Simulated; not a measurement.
# A breaking trace: S, between Cu (111) faces with pyramids, part 3 of 5

Aim: conductance and force as the electrodes are drawn apart.

DFT PBE, plane waves, PAW; relaxation of a junction, electrodes held but for their tips (the session's first sound run).

So far, conductance of the junction (G₀): step 3 (transmission, displacement 0 Å) 0.718.

**5. Transmission between the leads, displacement 0.4 Å**

This step: DFT PBE, plane waves, PAW; transmission of a junction between electrodes.

The transmission is computed for this geometry in the same way.

The input, input.yaml:

```yaml
crystal:
  lattice:
    - [7.7003928471, 0.0, 0.0]
    - [3.8501964236, 6.6687358247, 0.0]
    - [0.0, 0.0, 23.5190238876]
  atoms:
    - { symbol: Cu, position: [0.722222222, 0.722222222, 0.0] }
    - { symbol: Cu, position: [0.722222222, 0.055555556, 0.0] }
    - { symbol: Cu, position: [0.722222222, 0.388888889, 0.0] }
    - { symbol: Cu, position: [0.055555556, 0.722222222, 0.0] }
    - { symbol: Cu, position: [0.0555555557, 0.0555555557, 0.0] }
    - { symbol: Cu, position: [0.0555555557, 0.3888888887, 0.0] }
    - { symbol: Cu, position: [0.388888889, 0.722222222, 0.0] }
    - { symbol: Cu, position: [0.3888888887, 0.0555555557, 0.0] }
    - { symbol: Cu, position: [0.388888889, 0.388888889, 0.0] }
    - { symbol: Cu, position: [0.8333333333, 0.8333333333, 0.089110053] }
    - { symbol: Cu, position: [0.833333333, 0.166666667, 0.089110053] }
    - { symbol: Cu, position: [0.833333333, 0.5, 0.089110053] }
    - { symbol: Cu, position: [0.166666667, 0.833333333, 0.089110053] }
    - { symbol: Cu, position: [0.1666666667, 0.1666666667, 0.089110053] }
    - { symbol: Cu, position: [0.166666667, 0.5, 0.089110053] }
    - { symbol: Cu, position: [0.5, 0.833333333, 0.089110053] }
    - { symbol: Cu, position: [0.5, 0.166666667, 0.089110053] }
    - { symbol: Cu, position: [0.5, 0.5, 0.089110053] }
    - { symbol: Cu, position: [0.9444444443, 0.9444444443, 0.178220107] }
    - { symbol: Cu, position: [0.944444444, 0.277777778, 0.178220107] }
    - { symbol: Cu, position: [0.9444444443, 0.6111111113, 0.178220107] }
    - { symbol: Cu, position: [0.277777778, 0.944444444, 0.178220107] }
    - { symbol: Cu, position: [0.277777778, 0.277777778, 0.178220107] }
    - { symbol: Cu, position: [0.277777778, 0.611111111, 0.178220107] }
    - { symbol: Cu, position: [0.6111111113, 0.9444444443, 0.178220107] }
    - { symbol: Cu, position: [0.611111111, 0.277777778, 0.178220107] }
    - { symbol: Cu, position: [0.611111111, 0.611111111, 0.178220107] }
    - { symbol: Cu, position: [0.3943798975, 0.3943798975, 0.2660925625] }
    - { symbol: Cu, position: [0.7112402049, 0.3943798975, 0.2660925625] }
    - { symbol: Cu, position: [0.3943798975, 0.7112402049, 0.2660925625] }
    - { symbol: Cu, position: [0.5, 0.5, 0.361237922] }
    - { symbol: S, position: [0.5, 0.5, 0.4554723612] }
    - { symbol: Cu, position: [0.5, 0.5, 0.5497008667] }
    - { symbol: Cu, position: [0.605637739, 0.605637739, 0.6448028236] }
    - { symbol: Cu, position: [0.2887245221, 0.605637739, 0.6448028236] }
    - { symbol: Cu, position: [0.605637739, 0.2887245221, 0.6448028236] }
    - { symbol: Cu, position: [0.388888889, 0.388888889, 0.73266984] }
    - { symbol: Cu, position: [0.388888889, 0.722222222, 0.73266984] }
    - { symbol: Cu, position: [0.3888888887, 0.0555555557, 0.73266984] }
    - { symbol: Cu, position: [0.722222222, 0.388888889, 0.73266984] }
    - { symbol: Cu, position: [0.722222222, 0.722222222, 0.73266984] }
    - { symbol: Cu, position: [0.722222222, 0.055555556, 0.73266984] }
    - { symbol: Cu, position: [0.0555555557, 0.3888888887, 0.73266984] }
    - { symbol: Cu, position: [0.055555556, 0.722222222, 0.73266984] }
    - { symbol: Cu, position: [0.0555555557, 0.0555555557, 0.73266984] }
    - { symbol: Cu, position: [0.5, 0.5, 0.821779893] }
    - { symbol: Cu, position: [0.5, 0.833333333, 0.821779893] }
    - { symbol: Cu, position: [0.5, 0.166666667, 0.821779893] }
    - { symbol: Cu, position: [0.833333333, 0.5, 0.821779893] }
    - { symbol: Cu, position: [0.8333333333, 0.8333333333, 0.821779893] }
    - { symbol: Cu, position: [0.833333333, 0.166666667, 0.821779893] }
    - { symbol: Cu, position: [0.166666667, 0.5, 0.821779893] }
    - { symbol: Cu, position: [0.166666667, 0.833333333, 0.821779893] }
    - { symbol: Cu, position: [0.1666666667, 0.1666666667, 0.821779893] }
    - { symbol: Cu, position: [0.611111111, 0.611111111, 0.910889947] }
    - { symbol: Cu, position: [0.6111111113, 0.9444444443, 0.910889947] }
    - { symbol: Cu, position: [0.611111111, 0.277777778, 0.910889947] }
    - { symbol: Cu, position: [0.9444444443, 0.6111111113, 0.910889947] }
    - { symbol: Cu, position: [0.9444444443, 0.9444444443, 0.910889947] }
    - { symbol: Cu, position: [0.944444444, 0.277777778, 0.910889947] }
    - { symbol: Cu, position: [0.277777778, 0.611111111, 0.910889947] }
    - { symbol: Cu, position: [0.277777778, 0.944444444, 0.910889947] }
    - { symbol: Cu, position: [0.277777778, 0.277777778, 0.910889947] }
kpoints:
  mp_grid: { grid: [4, 4, 1] }
scf:
  occupations: { method: fermi_dirac, width: 0.1 }
hamiltonian:
  xc: pbe
output:
  transmission:
    leads: [[54, 0]]
    e_range: [-0.42, 0.42]
    de: 0.035
    kmesh: [4, 4]
  write_potential: true
  write_density: true
  volumetric_format: npy
```

Run with:

```console
$ dft run input.yaml --threads 16 --pin off --max-ram 61440MiB --backend cuda --events-out ev --progress --plain --runs-dir out --max-vram 78GiB
```

Numbers of over 12 decimals in the logs are rounded to 6 here.

The program printed:

```text
[...]
Crystal: 63 atoms, lattice volume = 1207.746 Å³
Basis set: ecut = 420 eV, 23569 PW (Γ)
Bands: 711, of which v1, the nominal top of the filled ones, is band 592 counted from 1 (591 counted from 0)
Symmetry: 6 space group operations
[...]
k-points: 4 of 16 (time reversal used)
[...]
SCF iter   1: F=—  HF=-411649.984619 eV  |F-HF|=—  |Δ(HF+E_count)|=         —  Δρ=2.88e-3  dr2=2.45e-1  ethr=1.77e-3  ⟨swp⟩=6.0  Hψ=10904  notcnv=0  defer=133
[...]
SCF iter   6: F=—  HF=-411649.999826 eV  |F-HF|=—  |Δ(HF+E_count)|=   1.13e-2  Δρ=2.08e-4  dr2=5.99e-4  ethr=1.32e-7  ⟨swp⟩=2.0  Hψ=3769  notcnv=0  defer=339
[...]
SCF iter  11: F=—  HF=-411650.002007 eV  |F-HF|=—  |Δ(HF+E_count)|=   5.52e-7  Δρ=9.70e-6  dr2=1.25e-6  ethr=2.70e-10  ⟨swp⟩=2.2  Hψ=4119  notcnv=0  defer=337
[...]
SCF iter  13: F=-411650.002007 eV  HF=-411650.002007 eV  |F-HF|=5.56e-8  |Δ(HF+E_count)|=   3.43e-9  Δρ=1.78e-6  dr2=6.69e-8  ethr=8.45e-12  ⟨swp⟩=11.0  Hψ=13774  notcnv=0
SCF 1 converged in 13 iterations: F = -411650.002007 eV  dr2 = 6.69e-8
[...]
transmission: 30 of 120 steps passed
transmission: 40 of 120 steps passed
[...]
transmission: 120 of 120 steps passed
[...]
SCF converged after 13 iterations
[...]
--- Transmission ---
  basis      : 451 plane waves across, 30 finite elements along
  points     : 4, standing for a mesh of 4 x 4
  on the GPU : 4 of these points
[...]
filled         : 19.5 meV over the level at which it is neutral
    channels       : 7.312500e0 a spin
[...]
junction   : crystal 0 to crystal 0, -0.35 to 21.07 Å
    transmission   : 6.865784e-1 a spin
[...]
resistance     : 8.7384e-3 Ω µm² beyond half of each lead's own
```

The job ended after 37 s (1 × NVIDIA GB200 with 16 threads of Arm Neoverse V2, shared host; peak memory 4.9 GiB).

This step gave:

- energy at zero smearing: -411649.5555 eV
- transmission at the energy nearest the Fermi level, one spin: 0.6866
- step of the lead's Hamiltonian: 31.2 meV
- conductance of the junction: 0.6872 G₀
- conductance of the bulk lead, a 3×3 cell, mean over the mesh: 7.302 G₀

Table of transmission, one spin by energy, zero at the Fermi level:

```csv
energy (eV),"transmission, one spin"
-0.420,0.530
-0.385,0.642
-0.350,0.864
-0.315,1.30
-0.245,2.14
-0.210,1.51
-0.175,1.04
-0.140,0.768
-0.105,0.634
-0.070,0.705
-0.035,0.722
0.000,0.687
0.035,0.651
0.070,0.647
0.105,0.608
0.140,0.558
0.175,0.507
0.210,0.463
0.245,0.424
0.315,0.368
0.350,0.352
0.385,0.336
0.420,0.326
```

The conductance is 0.687 G₀. The conductance is 0.96 times that of the last run that gave one. The lead's Hamiltonian steps by 31.2 meV, which the program calls too much for a lead. The largest term of the program's error estimate is 46 %, from the k-mesh.

**6. Relaxation of the scattering region, displacement 0.8 Å**

This step: DFT PBE, plane waves, PAW; relaxation of a junction, electrodes held but for their tips.

The electrodes are moved to a displacement of 0.8 Å, starting from the last relaxed geometry, with the added length put in thirds behind each tip atom and into one gap between the tips; the free atoms then relax.

The cell differs from the one that the last finished run ended in (c 23.519 → 23.919 Å).

The input, input.yaml:

```yaml
crystal:
  lattice:
    - [7.7003928471, 0.0, 0.0]
    - [3.8501964236, 6.6687358247, 0.0]
    - [0.0, 0.0, 23.9190238876]
  atoms:
    - { symbol: Cu, position: [0.722222222, 0.722222222, 0.0] }
    - { symbol: Cu, position: [0.722222222, 0.055555556, 0.0] }
    - { symbol: Cu, position: [0.722222222, 0.388888889, 0.0] }
    - { symbol: Cu, position: [0.055555556, 0.722222222, 0.0] }
    - { symbol: Cu, position: [0.055555556, 0.055555556, 0.0] }
    - { symbol: Cu, position: [0.055555556, 0.388888889, 0.0] }
    - { symbol: Cu, position: [0.388888889, 0.722222222, 0.0] }
    - { symbol: Cu, position: [0.388888889, 0.055555556, 0.0] }
    - { symbol: Cu, position: [0.388888889, 0.388888889, 0.0] }
    - { symbol: Cu, position: [0.833333333, 0.833333333, 0.087619858] }
    - { symbol: Cu, position: [0.833333333, 0.166666667, 0.087619858] }
    - { symbol: Cu, position: [0.833333333, 0.5, 0.087619858] }
    - { symbol: Cu, position: [0.166666667, 0.833333333, 0.087619858] }
    - { symbol: Cu, position: [0.166666667, 0.166666667, 0.087619858] }
    - { symbol: Cu, position: [0.166666667, 0.5, 0.087619858] }
    - { symbol: Cu, position: [0.5, 0.833333333, 0.087619858] }
    - { symbol: Cu, position: [0.5, 0.166666667, 0.087619858] }
    - { symbol: Cu, position: [0.5, 0.5, 0.087619858] }
    - { symbol: Cu, position: [0.944444444, 0.944444444, 0.175239716] }
    - { symbol: Cu, position: [0.944444444, 0.277777778, 0.175239716] }
    - { symbol: Cu, position: [0.944444444, 0.611111111, 0.175239716] }
    - { symbol: Cu, position: [0.277777778, 0.944444444, 0.175239716] }
    - { symbol: Cu, position: [0.277777778, 0.277777778, 0.175239716] }
    - { symbol: Cu, position: [0.277777778, 0.611111111, 0.175239716] }
    - { symbol: Cu, position: [0.611111111, 0.944444444, 0.175239716] }
    - { symbol: Cu, position: [0.611111111, 0.277777778, 0.175239716] }
    - { symbol: Cu, position: [0.611111111, 0.611111111, 0.175239716] }
    - { symbol: Cu, position: [0.394379898, 0.394379898, 0.261642673] }
    - { symbol: Cu, position: [0.711240205, 0.394379898, 0.261642673] }
    - { symbol: Cu, position: [0.394379898, 0.711240205, 0.261642673] }
    - { symbol: Cu, position: [0.5, 0.5, 0.360771271] }
    - { symbol: S, position: [0.5, 0.5, 0.453429819] }
    - { symbol: Cu, position: [0.5, 0.5, 0.551656896] }
    - { symbol: Cu, position: [0.605637739, 0.605637739, 0.650742818] }
    - { symbol: Cu, position: [0.288724522, 0.605637739, 0.650742818] }
    - { symbol: Cu, position: [0.605637739, 0.288724522, 0.650742818] }
    - { symbol: Cu, position: [0.388888889, 0.388888889, 0.737140426] }
    - { symbol: Cu, position: [0.388888889, 0.722222222, 0.737140426] }
    - { symbol: Cu, position: [0.388888889, 0.055555556, 0.737140426] }
    - { symbol: Cu, position: [0.722222222, 0.388888889, 0.737140426] }
    - { symbol: Cu, position: [0.722222222, 0.722222222, 0.737140426] }
    - { symbol: Cu, position: [0.722222222, 0.055555556, 0.737140426] }
    - { symbol: Cu, position: [0.055555556, 0.388888889, 0.737140426] }
    - { symbol: Cu, position: [0.055555556, 0.722222222, 0.737140426] }
    - { symbol: Cu, position: [0.055555556, 0.055555556, 0.737140426] }
    - { symbol: Cu, position: [0.5, 0.5, 0.824760284] }
    - { symbol: Cu, position: [0.5, 0.833333333, 0.824760284] }
    - { symbol: Cu, position: [0.5, 0.166666667, 0.824760284] }
    - { symbol: Cu, position: [0.833333333, 0.5, 0.824760284] }
    - { symbol: Cu, position: [0.833333333, 0.833333333, 0.824760284] }
    - { symbol: Cu, position: [0.833333333, 0.166666667, 0.824760284] }
    - { symbol: Cu, position: [0.166666667, 0.5, 0.824760284] }
    - { symbol: Cu, position: [0.166666667, 0.833333333, 0.824760284] }
    - { symbol: Cu, position: [0.166666667, 0.166666667, 0.824760284] }
    - { symbol: Cu, position: [0.611111111, 0.611111111, 0.912380142] }
    - { symbol: Cu, position: [0.611111111, 0.944444444, 0.912380142] }
    - { symbol: Cu, position: [0.611111111, 0.277777778, 0.912380142] }
    - { symbol: Cu, position: [0.944444444, 0.611111111, 0.912380142] }
    - { symbol: Cu, position: [0.944444444, 0.944444444, 0.912380142] }
    - { symbol: Cu, position: [0.944444444, 0.277777778, 0.912380142] }
    - { symbol: Cu, position: [0.277777778, 0.611111111, 0.912380142] }
    - { symbol: Cu, position: [0.277777778, 0.944444444, 0.912380142] }
    - { symbol: Cu, position: [0.277777778, 0.277777778, 0.912380142] }
kpoints:
  mp_grid: { grid: [2, 2, 1] }
scf:
  occupations: { method: fermi_dirac, width: 0.1 }
hamiltonian:
  xc: pbe
relax:
  constraints:
    - { sites: [0, 1, 2, 3, 4, 5, 6, 7, 8, 9, 10, 11, 12, 13, 14, 15, 16, 17, 18, 19, 20, 21, 22, 23, 24, 25, 26, 36, 37, 38, 39, 40, 41, 42, 43, 44, 45, 46, 47, 48, 49, 50, 51, 52, 53, 54, 55, 56, 57, 58, 59, 60, 61, 62] }
  f_tol: 0.05
  max_steps: 45
```

The program printed:

```text
[...]
Crystal: 63 atoms, lattice volume = 1228.287 Å³
Basis set: ecut = 420 eV, 23977 PW (Γ), exchange–correlation on 108×108×320 points (8 copies of the dense FFT grid, shifted against one another)
Bands: 711, of which v1, the nominal top of the filled ones, is band 592 counted from 1 (591 counted from 0)
Symmetry: 6 space group operations
[...]
k-points: 2 of 4
[...]
- { symbol: Cu, position: [0.055556, 0.055556, 0.0] }
    - { symbol: Cu, position: [0.055556, 0.388889, 0.0] }
    - { symbol: Cu, position: [0.388889, 0.722222, 0.0] }
    - { symbol: Cu, position: [0.388889, 0.055556, 0.0] }
[...]
- { symbol: S, position: [0.5, 0.5, 0.456258] }
[...]
- { symbol: Cu, position: [0.944444, 0.277778, 0.912380142] }
    - { symbol: Cu, position: [0.277777778, 0.611111111, 0.912380142] }
    - { symbol: Cu, position: [0.277778, 0.944444444, 0.912380142] }
    - { symbol: Cu, position: [0.277778, 0.277778, 0.912380142] }
[key lines of the parts left out:]
SCF converged after 9 iterations
```

The job ended after 4.3 s (1 × NVIDIA GB200 with 16 threads; peak memory 1.6 GiB).

Relaxation path:

```csv
step,energy less that of the first step (eV),largest force component (eV/Å)
1,0.0000,0.3603
2,-0.0072,0.2976
3,-0.0167,0.1102
4,-0.0182,0.0020
```

The run keeps the 6 symmetry operations that it works with, so distortions that break them were not tested.

The atoms that moved most (Å):

```csv
atom,dx,dy,dz,length
S32,0.000,0.000,0.068,0.068
Cu31,0.000,0.000,0.026,0.026
Cu33,0.000,0.000,-0.024,0.024
Cu36,0.000,0.006,-0.018,0.019
Cu35,0.005,-0.003,-0.018,0.019
Cu34,-0.005,-0.003,-0.018,0.019
Cu29,-0.005,0.003,0.018,0.019
Cu30,0.000,-0.006,0.018,0.019
```

The largest force component on a free atom ends at 0.002 eV/Å, under the limit of 0.05. The apex atoms end 4.52 Å apart, and their nearest bridge atoms lie at 2.26 Å (Cu–S) and 2.26 Å (Cu–S).

**7. Transmission between the leads, displacement 0.8 Å**

This step: DFT PBE, plane waves, PAW; transmission of a junction between electrodes.

The transmission is computed for this geometry in the same way.

The input, input.yaml:

```yaml
crystal:
  lattice:
    - [7.7003928471, 0.0, 0.0]
    - [3.8501964236, 6.6687358247, 0.0]
    - [0.0, 0.0, 23.9190238876]
  atoms:
    - { symbol: Cu, position: [0.722222222, 0.722222222, 0.0] }
    - { symbol: Cu, position: [0.722222222, 0.055555556, 0.0] }
    - { symbol: Cu, position: [0.722222222, 0.388888889, 0.0] }
    - { symbol: Cu, position: [0.055555556, 0.722222222, 0.0] }
    - { symbol: Cu, position: [0.0555555557, 0.0555555557, 0.0] }
    - { symbol: Cu, position: [0.0555555557, 0.3888888887, 0.0] }
    - { symbol: Cu, position: [0.388888889, 0.722222222, 0.0] }
    - { symbol: Cu, position: [0.3888888887, 0.0555555557, 0.0] }
    - { symbol: Cu, position: [0.388888889, 0.388888889, 0.0] }
    - { symbol: Cu, position: [0.8333333333, 0.8333333333, 0.087619858] }
    - { symbol: Cu, position: [0.833333333, 0.166666667, 0.087619858] }
    - { symbol: Cu, position: [0.833333333, 0.5, 0.087619858] }
    - { symbol: Cu, position: [0.166666667, 0.833333333, 0.087619858] }
    - { symbol: Cu, position: [0.1666666667, 0.1666666667, 0.087619858] }
    - { symbol: Cu, position: [0.166666667, 0.5, 0.087619858] }
    - { symbol: Cu, position: [0.5, 0.833333333, 0.087619858] }
    - { symbol: Cu, position: [0.5, 0.166666667, 0.087619858] }
    - { symbol: Cu, position: [0.5, 0.5, 0.087619858] }
    - { symbol: Cu, position: [0.9444444443, 0.9444444443, 0.175239716] }
    - { symbol: Cu, position: [0.944444444, 0.277777778, 0.175239716] }
    - { symbol: Cu, position: [0.9444444443, 0.6111111113, 0.175239716] }
    - { symbol: Cu, position: [0.277777778, 0.944444444, 0.175239716] }
    - { symbol: Cu, position: [0.277777778, 0.277777778, 0.175239716] }
    - { symbol: Cu, position: [0.277777778, 0.611111111, 0.175239716] }
    - { symbol: Cu, position: [0.6111111113, 0.9444444443, 0.175239716] }
    - { symbol: Cu, position: [0.611111111, 0.277777778, 0.175239716] }
    - { symbol: Cu, position: [0.611111111, 0.611111111, 0.175239716] }
    - { symbol: Cu, position: [0.3947956543, 0.3947956543, 0.2624105031] }
    - { symbol: Cu, position: [0.7104086915, 0.3947956543, 0.2624105031] }
    - { symbol: Cu, position: [0.3947956543, 0.7104086915, 0.2624105031] }
    - { symbol: Cu, position: [0.5, 0.5, 0.3618519487] }
    - { symbol: S, position: [0.5, 0.5, 0.4562576001] }
    - { symbol: Cu, position: [0.5, 0.5, 0.5506418982] }
    - { symbol: Cu, position: [0.6052088843, 0.6052088843, 0.649975284] }
    - { symbol: Cu, position: [0.2895822315, 0.6052088843, 0.649975284] }
    - { symbol: Cu, position: [0.6052088843, 0.2895822315, 0.649975284] }
    - { symbol: Cu, position: [0.388888889, 0.388888889, 0.737140426] }
    - { symbol: Cu, position: [0.388888889, 0.722222222, 0.737140426] }
    - { symbol: Cu, position: [0.3888888887, 0.0555555557, 0.737140426] }
    - { symbol: Cu, position: [0.722222222, 0.388888889, 0.737140426] }
    - { symbol: Cu, position: [0.722222222, 0.722222222, 0.737140426] }
    - { symbol: Cu, position: [0.722222222, 0.055555556, 0.737140426] }
    - { symbol: Cu, position: [0.0555555557, 0.3888888887, 0.737140426] }
    - { symbol: Cu, position: [0.055555556, 0.722222222, 0.737140426] }
    - { symbol: Cu, position: [0.0555555557, 0.0555555557, 0.737140426] }
    - { symbol: Cu, position: [0.5, 0.5, 0.824760284] }
    - { symbol: Cu, position: [0.5, 0.833333333, 0.824760284] }
    - { symbol: Cu, position: [0.5, 0.166666667, 0.824760284] }
    - { symbol: Cu, position: [0.833333333, 0.5, 0.824760284] }
    - { symbol: Cu, position: [0.8333333333, 0.8333333333, 0.824760284] }
    - { symbol: Cu, position: [0.833333333, 0.166666667, 0.824760284] }
    - { symbol: Cu, position: [0.166666667, 0.5, 0.824760284] }
    - { symbol: Cu, position: [0.166666667, 0.833333333, 0.824760284] }
    - { symbol: Cu, position: [0.1666666667, 0.1666666667, 0.824760284] }
    - { symbol: Cu, position: [0.611111111, 0.611111111, 0.912380142] }
    - { symbol: Cu, position: [0.6111111113, 0.9444444443, 0.912380142] }
    - { symbol: Cu, position: [0.611111111, 0.277777778, 0.912380142] }
    - { symbol: Cu, position: [0.9444444443, 0.6111111113, 0.912380142] }
    - { symbol: Cu, position: [0.9444444443, 0.9444444443, 0.912380142] }
    - { symbol: Cu, position: [0.944444444, 0.277777778, 0.912380142] }
    - { symbol: Cu, position: [0.277777778, 0.611111111, 0.912380142] }
    - { symbol: Cu, position: [0.277777778, 0.944444444, 0.912380142] }
    - { symbol: Cu, position: [0.277777778, 0.277777778, 0.912380142] }
kpoints:
  mp_grid: { grid: [4, 4, 1] }
scf:
  occupations: { method: fermi_dirac, width: 0.1 }
hamiltonian:
  xc: pbe
output:
  transmission:
    leads: [[54, 0]]
    e_range: [-0.42, 0.42]
    de: 0.035
    kmesh: [4, 4]
  write_potential: true
  write_density: true
  volumetric_format: npy
```

The program printed:

```text
[...]
Crystal: 63 atoms, lattice volume = 1228.287 Å³
Basis set: ecut = 420 eV, 23977 PW (Γ)
Bands: 711, of which v1, the nominal top of the filled ones, is band 592 counted from 1 (591 counted from 0)
Symmetry: 6 space group operations
[...]
k-points: 4 of 16 (time reversal used)
[...]
transmission: 120 of 120 steps passed
[...]
SCF converged after 13 iterations
[...]
--- Transmission ---
  basis      : 451 plane waves across, 30 finite elements along
  points     : 4, standing for a mesh of 4 x 4
  on the GPU : 4 of these points
[...]
filled         : 20.1 meV over the level at which it is neutral
    channels       : 7.312500e0 a spin
[...]
junction   : crystal 0 to crystal 0, -0.35 to 21.47 Å
    transmission   : 6.455005e-1 a spin
[...]
resistance     : 9.2383e-3 Ω µm² beyond half of each lead's own
```

The job ended after 35 s (1 × NVIDIA GB200 with 16 threads; peak memory 4.9 GiB).

Transmission, one spin against energy, zero at the Fermi level:

```csv
energy (eV),"transmission, one spin"
-0.420,0.390
-0.385,0.429
-0.350,0.509
-0.315,0.673
-0.245,1.78
-0.210,2.16
-0.175,1.34
-0.140,0.840
-0.105,0.634
-0.070,0.768
-0.035,0.664
0.000,0.645
0.035,0.738
0.070,0.605
0.105,0.555
0.140,0.497
0.175,0.443
0.210,0.401
0.245,0.368
0.315,0.324
0.350,0.313
0.385,0.302
0.420,0.296
```

The conductance is 0.653 G₀. The conductance is 0.95 times that of the last run that gave one. The lead's Hamiltonian steps by 30.7 meV, which the program calls too much for a lead. The largest term of the program's error estimate is 58 %, from the k-mesh.

(Part 3 of 5 ends here.)

[Logs are printed without paths, hosts, clocks, repeated set-up lines and the standing remarks that a program may print on its own settings, such as how far it seeks lower states.]

[Hosts, paths, dates, database ids (printed as entryN), source tags and the programs' standing remarks are cut or masked in the printed files.]
